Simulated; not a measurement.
# A ladder of settings on Janus WSSe, 2 layers (53 atoms)

One fixed geometry of Janus WSSe, 2 layers (53 atoms) is solved on a ladder of settings. A setting counts as converged where the r.m.s. difference of forces stays under 1 % of the r.m.s. force.

Program: an electronic-structure code. Level of theory: Kohn-Sham DFT, PBE+D4, PAW (set soft_2, large core), plane waves. Results are calculated unless marked as measured.

Most raw output is cut from this account.

### 1. The structure

The cell holds 53 atoms: 18 W, 17 S and 18 Se. Its edges and angles: a = 9.467 Å, b = 9.467 Å, c = 23.650 Å, α = 90.0°, β = 90.0°, γ = 120.0°. It derives from WSeS (Janus WSSe). 2 layers of Janus WSSe (a = 3.22 Å), 3 x 3 cells, biaxial strain -2 %, every second layer slid by 0.000 of a1 + 2 a2; facing planes 3.19 Å apart; 14 Å of vacuum; 1 S removed at random; displaced by a Gaussian of 0.02 Å. Regions: layer 1, 27 atoms (9 W, 9 S and 9 Se); layer 2, 26 atoms (9 W, 8 S and 9 Se). Vacuum lies along c.

Limits known from the start: Beside vacuum, support functions can miss their usual error bounds without a warning. The levels lack spin–orbit coupling, which is large for the heavy elements here.

### 2. Plane-wave single point

This run is the reference for what follows, at a cutoff of 420 eV.

File input.yaml:

```yaml
crystal:
  lattice:
    - [9.4668, 0.0, 0.0]
    - [-4.7334, 8.19849, 0.0]
    - [0.0, 0.0, 23.65]
  atoms:
    - { symbol: W, position: [0.1076, 0.22004, 0.36799] }
    - { symbol: S, position: [0.21908, 0.10991, 0.43188] }
    - { symbol: Se, position: [0.22104, 0.10824, 0.29539] }
    - { symbol: W, position: [0.11171, 0.55564, 0.36787] }
    - { symbol: S, position: [0.22587, 0.44855, 0.43234] }
    - { symbol: Se, position: [0.21989, 0.44741, 0.29512] }
    - { symbol: W, position: [0.11101, 0.88298, 0.36782] }
    - { symbol: S, position: [0.21725, 0.77692, 0.43113] }
[... 41 atom lines left out ...]
    - { symbol: Se, position: [0.89033, 0.44633, 0.56772] }
    - { symbol: W, position: [0.77803, 0.89077, 0.63873] }
    - { symbol: S, position: [0.8895, 0.77974, 0.70446] }
    - { symbol: Se, position: [0.89118, 0.77851, 0.5682] }
kpoints:
  mp_grid: { grid: [2, 2, 1] }
hamiltonian:
  xc: pbe
  dispersion: d4
  pseudopotentials: { kind: paw, core: large }
scf:
  occupations: { method: fermi_dirac, width: 0.025 }
output:
  forces: true
  populations: true
  dos:
    method: { smearing: { sigma: 0.1 } }
    de: 0.1
    projected:
      site_lists:
        S: [S]
        Se: [Se]
        W: [W]
        layer_1: [0, 1, 2, 3, 4, 5, 6, 7, 8, 9, 10, 11, 12, 13, 14, 15, 16, 17, 18, 19, 20, 21, 22, 23, 24, 25, 26]
        layer_2: [27, 28, 29, 30, 31, 32, 33, 34, 35, 36, 37, 38, 39, 40, 41, 42, 43, 44, 45, 46, 47, 48, 49, 50, 51, 52]
  eigenvalues: true
  write_density: true
  write_potential: true
  volumetric_format: npy
```

Run with:

```bash
dft run input.yaml --threads 8 --pin off --max-ram 15872MiB --backend cpu --events-out ev --progress --plain --runs-dir out
```

The job ended after 33 s (8 threads of Intel Xeon Platinum 8488C (Sapphire Rapids), shared host; peak memory 8.9 GiB).

The program notes that potentials were chosen by core size.

The run gave:

* free energy: -248721.9811 eV
* free energy per atom: -4692.8676 eV/atom
* SCF cycles: 15
* r.m.s. force component: 0.5328 eV/Å
* longest force: 1.575 eV/Å
* Fermi energy: 4.515 eV
* gap (highest filled to lowest empty level): 1.069 eV
* spilling of the projection: 0.009296

The r.m.s. force component of 0.53 eV/Å sets the scale for the differences below.

### 3. Small-core PAW

Another set of potentials is tried, to see how much of the result hangs on them. The valence count goes from 462 to 642 electrons, so the frozen core changes too.

This step: Kohn-Sham DFT, PBE+D4, PAW (set soft_2), plane waves.

Edit input.yaml of step 2 so:

```diff
@@ -12,3 +12,3 @@
   dispersion: d4
-  pseudopotentials: { kind: paw, core: large }
+  pseudopotentials: { kind: paw }
 scf:
@@ -29,4 +29 @@
   eigenvalues: true
-  write_density: true
-  write_potential: true
-  volumetric_format: npy
```

Wall time 36 s (8 threads); peak memory 11 GiB.

Forces differ from the reference by 7.2 meV/Å r.m.s., 1.3 % of their size.

### 4. Cutoff 350 eV

A lower cutoff means fewer plane waves; the question is what that does to the forces. It goes from 420 to 350 eV.

This step: Kohn-Sham DFT, PBE+D4, PAW (set soft_2, large core), plane waves.

Edit input.yaml of step 3 so:

```diff
@@ -12,3 +12,3 @@
   dispersion: d4
-  pseudopotentials: { kind: paw }
+  pseudopotentials: { kind: paw, core: large }
 scf:
@@ -19,3 +19,3 @@
   dos:
-    method: { smearing: { sigma: 0.1 } }
+    method: { smearing: { sigma: 0.15 } }
     de: 0.1
@@ -29 +29,3 @@
   eigenvalues: true
+basis:
+  ecutwfc: "350 eV"
```

Wall time 26 s (8 threads); peak memory 7 GiB; 3.2 min of CPU time.

The program notes that the cutoff lies under the one recommended for these potentials.

Forces differ from the reference by 1.6 meV/Å r.m.s., 0.30 % of their size, within a tolerance of 1 %; the energy by +3.2 meV/atom.

### 5. Support functions high

The cell is solved in localised support functions.

This step: Kohn-Sham DFT, PBE+D4, PAW (set soft_2, large core), localised support functions (high).

input.yaml, the sections that differ from step 4:

```yaml
scf:
  occupations: { method: fermi_dirac, width: 0.025 }
  eigensolver: { kind: { support_functions: { accuracy: high } } }
  max_iter: 150
output:
  forces: true
# crystal, kpoints, hamiltonian: as in step 4
# basis: removed
```

Wall time 2.8 min (8 threads); peak memory 5.9 GiB; 22 min of CPU time.

The program notes that the band table was not solved further than the SCF left it and it switched symmetry off.

Keys that differ from the reference: support_functions.accuracy = "high" and scf.max_iter = 150.

Forces differ from the reference by 0.69 meV/Å r.m.s., 0.13 % of their size, well within a tolerance of 1 %; the energy by -0.91 meV/atom. It took 2.8 min and 24 cycles; the reference's time can't be set against it, since the two runs asked for unlike analyses.

### 6. Functional RPBE+D4

This functional strengthens the gradient correction of exchange, which tends to weaken binding against PBE. Besides, the parameters of the dispersion term change with the functional.

This step: Kohn-Sham DFT, RPBE+D4, PAW (set soft_2, large core), plane waves.

input.yaml, the sections that differ from step 5:

```yaml
hamiltonian:
  xc: rpbe
  dispersion: d4
  pseudopotentials: { kind: paw, core: large }
scf:
  occupations: { method: fermi_dirac, width: 0.025 }
output:
  forces: true
  populations: true
  dos:
    method: { smearing: { sigma: 0.08 } }
    de: 0.1
    projected:
      site_lists:
        S: [S]
        Se: [Se]
        W: [W]
        layer_1: [0, 1, 2, 3, 4, 5, 6, 7, 8, 9, 10, 11, 12, 13, 14, 15, 16, 17, 18, 19, 20, 21, 22, 23, 24, 25, 26]
        layer_2: [27, 28, 29, 30, 31, 32, 33, 34, 35, 36, 37, 38, 39, 40, 41, 42, 43, 44, 45, 46, 47, 48, 49, 50, 51, 52]
  eigenvalues: true
# crystal, kpoints: as in step 5
```

The job ended after 30 s (8 threads; peak memory 9 GiB).

Forces differ from the reference by 27 meV/Å r.m.s., 5.1 % of their size; the gap by +0.014 eV.

### 7. All settings compared

Differences are against the plane-wave reference (Kohn-Sham DFT, PBE+D4, PAW (set soft_2, large core), plane waves), whose r.m.s. force component is 0.533 eV/Å. Energies are set beside the reference only for runs with its functional, potentials and electron count. Times are for 8 threads of Intel Xeon Platinum 8488C (Sapphire Rapids), shared host. The reference's time includes the DOS and grids, which some other runs skip.

| run | Δ force, r.m.s. (meV/Å) | share of r.m.s. force (%) | Δ energy (meV/atom) | Δ gap (eV) | cycles | time | host memory (GiB) |
| --- | --- | --- | --- | --- | --- | --- | --- |
| reference | - | - | - | - | 15 | 33 s | 8.9 |
| small-core PAW | 7.19 | 1.35 | - | -0.0036 | 12 | 36 s | 11 |
| cutoff 350 eV | 1.61 | 0.303 | 3.16 | 5.0e-4 | 15 | 26 s | 7.0 |
| support functions high | 0.691 | 0.130 | -0.907 | 0 | 24 | 2.8 min | 5.9 |
| functional RPBE+D4 | 27.3 | 5.13 | - | 0.0137 | 16 | 30 s | 9.0 |

### 8. The reference in detail

The comparisons rest on this run, so its electronic structure is set out here.

Neighbours are counted within 3.30 Å (Se-W), 3.12 Å (W-S).

Length of the force by element and coordination:

| element | coordination | atoms | mean length of the force (eV/Å) | spread | least | most |
| --- | --- | --- | --- | --- | --- | --- |
| S | all | 17 | 0.854 | 0.363 | 0.259 | 1.57 |
| Se | all | 18 | 0.821 | 0.251 | 0.339 | 1.35 |
| W | all | 18 | 0.921 | 0.330 | 0.301 | 1.47 |
| W | 5 | 3 | 1.01 | 0.359 | 0.604 | 1.47 |
| W | 6 | 15 | 0.904 | 0.321 | 0.301 | 1.46 |

Löwdin charges by element and coordination (they lack the spilled electrons, 0.081 e an atom on average):

| element | coordination | atoms | mean charge (e) | spread | least | most |
| --- | --- | --- | --- | --- | --- | --- |
| S | all | 17 | -0.0979 | 0.0153 | -0.119 | -0.0681 |
| Se | all | 18 | -0.0836 | 0.013 | -0.105 | -0.0593 |
| W | all | 18 | 0.415 | 0.0093 | 0.390 | 0.426 |
| W | 5 | 3 | 0.413 | 0.0087 | 0.404 | 0.425 |
| W | 6 | 15 | 0.415 | 0.0093 | 0.390 | 0.426 |

By region:

| region | atoms | mean length of the force (eV/Å) |
| --- | --- | --- |
| layer 1 | 27 | 0.849 |
| layer 2 | 26 | 0.882 |

Density of states as counts of states in windows of 1 eV (from the Fermi level), total and the larger projections:

| from (eV) | to (eV) | total | layer 1 | layer 2 | W d | Se p | S p | Se s |
| --- | --- | --- | --- | --- | --- | --- | --- | --- |
| -14 | -13 | 36.5 | 13.6 | 22.8 | 5.4 | 0.5 | 0.5 | 13.6 |
| -13 | -12 | 0.4 | 0.0 | 0.4 | 0.1 | 0.0 | 0.0 | 0.1 |
| -12 | -9 | 0.0 | 0.0 | 0.0 | 0.0 | 0.0 | 0.0 | 0.0 |
| -9 | -8 | 0.4 | 0.4 | 0.0 | 0.1 | 0.1 | 0.1 | 0.0 |
| -8 | -7 | 16.3 | 13.4 | 2.6 | 4.0 | 5.1 | 5.0 | 0.3 |
| -7 | -6 | 33.4 | 14.6 | 18.4 | 9.1 | 11.4 | 9.8 | 0.7 |
| -6 | -5 | 38.2 | 21.3 | 16.5 | 10.0 | 11.6 | 12.2 | 1.3 |
| -5 | -4 | 39.3 | 19.8 | 18.9 | 12.7 | 10.4 | 13.8 | 0.6 |
| -4 | -3 | 41.2 | 20.1 | 20.4 | 11.8 | 13.3 | 13.9 | 0.5 |
| -3 | -2 | 41.3 | 21.6 | 18.9 | 14.4 | 15.7 | 8.9 | 0.6 |
| -2 | -1 | 32.7 | 12.1 | 19.7 | 17.1 | 6.5 | 7.2 | 0.3 |
| -1 | 0 | 5.3 | 0.7 | 4.4 | 3.3 | 0.7 | 0.8 | 0.1 |
| 0 | 1 | 8.5 | 4.1 | 4.1 | 5.3 | 1.6 | 0.9 | 0.1 |
| 1 | 2 | 41.8 | 26.4 | 12.9 | 24.9 | 7.6 | 5.3 | 0.6 |

Between -26 and -14 eV lie 33 more states.

The stored curve holds about 318 of the 462 electrons; the rest, give or take the few that broadening carries across the Fermi level, lie in deeper levels below its range.

The levels nearest the highest filled one (over half full), pooled over k-points and spins:

| level less the highest filled one (eV) | occupation |
| --- | --- |
| -0.187 | 2 |
| -0.185 | 2 |
| -0.185 | 2 |
| -0.158 | 2 |
| -0.138 | 2 |
| 0 | 2 |
| 1.07 | 0 |
| 1.08 | 0 |
| 1.09 | 0 |
| 1.10 | 0 |
| 1.11 | 0 |
| 1.13 | 0 |

Planar average of the electrostatic potential energy along the normal, with the Fermi level as zero, after a running mean with a triangular window 4 Å wide at its base:

| height (Å) | potential energy (eV) |
| --- | --- |
| 0.0 | 4.46 |
| 0.7 | 4.38 |
| 1.3 | 4.32 |
| 2.1 | 4.25 |
| 2.7 | 4.18 |
| 3.4 | 4.10 |
| 4.0 | 3.96 |
| 4.7 | 3.16 |
| 5.3 | 0.95 |
| 6.1 | -3.55 |
| 6.7 | -7.79 |
| 7.4 | -11.67 |
| 8.1 | -13.24 |
| 8.7 | -13.22 |
| 9.5 | -11.08 |
| 10.1 | -8.27 |
| 10.8 | -3.67 |
| 11.4 | -1.38 |
| 12.1 | -2.20 |
| 12.7 | -5.09 |
| 13.5 | -9.77 |
| 14.0 | -11.89 |
| 14.8 | -12.81 |
| 15.4 | -11.86 |
| 16.1 | -8.83 |
| 16.9 | -4.48 |
| 17.4 | -0.71 |
| 18.2 | 2.63 |
| 18.8 | 4.17 |
| 19.5 | 4.79 |
| 20.1 | 4.81 |
| 20.8 | 4.74 |
| 21.4 | 4.69 |
| 22.2 | 4.61 |
| 22.8 | 4.55 |
| 23.5 | 4.47 |

Electrostatic potential energy in the ca plane at fractional y = 0.108, with atoms of S and Se within 0.2 Å of it. With pseudopotentials it is smooth inside the atoms' cores, unlike the true potential.

Values in eV, 13 rows by 16 columns, each cell a mean:
```
  9   8  -8 -39  -2  -3 -24  -1   5 -35 -18   1 -14 -15   8   9
  9   8 -23 -66  -6  -5 -31  -8   3 -59 -35   3 -23 -24   7   9
  9   8  -1 -21  -2  -3 -10   4   6 -15  -7  -2  -6  -5   9   9
  9   8   6   4  -6  -9   4   7   8   5   2 -10   2   7   9   9
  9   8   0 -20  -2  -3 -12   3   6 -18  -7  -1  -5  -4   9   9
  9   8 -22 -67  -6  -5 -31  -9   3 -61 -34   4 -22 -24   7   9
  9   8  -7 -40  -2  -2 -22  -1   5 -32 -14   1 -14 -15   8   9
  9   8   6   3  -4  -6   4   7   8   5   1 -10   1   6   9   9
  9   8   4  -3  -2  -4   0   6   7  -1  -1  -7  -1   3   9   9
  9   8 -18 -58  -3  -3 -29  -5   4 -51 -29   2 -20 -21   8   9
  9   8 -18 -57  -3  -4 -30  -6   4 -51 -28   2 -20 -21   8   9
  9   8   4  -3  -3  -5  -2   6   7  -1  -1  -7  -1   3   9   9
  9   8   6   3  -6  -8   3   7   8   4   1 -11   1   6   9   9
```
Columns run along c (16.0 Å, from fractional 0.16 to 0.84 of the cell; values clipped at the 3rd and 97th percentile), rows up along a (9.5 Å). Atoms in or near the plane, at fractional coordinates: S at (0.43, 0.22), Se at (0.30, 0.22), S at (0.43, 0.56), Se at (0.30, 0.56), S at (0.43, 0.89), Se at (0.30, 0.89), S at (0.70, 0.22), Se at (0.57, 0.22), S at (0.70, 0.55), Se at (0.57, 0.56), S at (0.70, 0.89), Se at (0.57, 0.89).

Valence density in the ca plane at fractional y = 0.108, with atoms of S and Se within 0.2 Å of it. It is the smooth field of the valence electrons, not physical close to the nuclei.

Ten even steps from '0' (0.0 e/Å³) to '9' (1.1 e/Å³), each cell a mean:
```
00000000000000001356654334578631001466653334
00000000000000002664574224897973113763664224
00000000000000003751264224872893114731364225
00000000000000002664574224798972113664664224
00000000000000001356654333577531001356643333
00000000000000000122333564332110000122333554
00000000000000000011223685321100000011223674
00000000000000000123333454333210000123333443
00000000000000001356654333578631002466653223
00000000000000002664574224797973113753663224
00000000000000003751265224872893114731463224
00000000000000002674574224798972113664663224
00000000000000001356653333567531001356543333
00000000000000000122323454332110000122223554
00000000000000000011123575211100000011124774
00000000000000000123333454332210000123333554
00000000000000001356653333577631001466653334
00000000000000002664574224798973113763664224
00000000000000003741364224872893114731364225
00000000000000002664674224798973113664664224
00000000000000001356653333577631001356653334
00000000000000000122333564333210000122334564
00000000000000000011123685321100000011224784
00000000000000000122333554333210000123333554
```
Columns run along c (16.0 Å, from fractional 0.00 to 0.68 of the cell), rows up along a (9.5 Å). Atoms in or near the plane, at fractional coordinates: S at (0.43, 0.22), Se at (0.30, 0.22), S at (0.43, 0.56), Se at (0.30, 0.56), S at (0.43, 0.89), Se at (0.30, 0.89), Se at (0.57, 0.22), Se at (0.57, 0.56), Se at (0.57, 0.89).

Mean Löwdin charges: S -0.10, Se -0.08, W +0.41 e (they miss 0.93 % of the electrons, so they add up to more than the cell's charge). Charges this small depend on the projection, at times even in sign. The largest share in the top eV of filled states is W d (60 % of the projected weight), and in the lowest eV of empty states W d (64 % of the projected weight). The potential slopes across the vacuum by 0.10 eV/Å: the slab bears a dipole, and with periodic images along the normal there is no flat vacuum level to read.

(Continued in part 2 of 2.)

[Logs are printed without paths, hosts, clocks, repeated set-up lines and the standing remarks that a program may print on its own settings, such as how far it seeks lower states.]

[Hosts, paths, dates, database ids (printed as entryN), source tags and the programs' standing remarks are cut or masked in the printed files.]
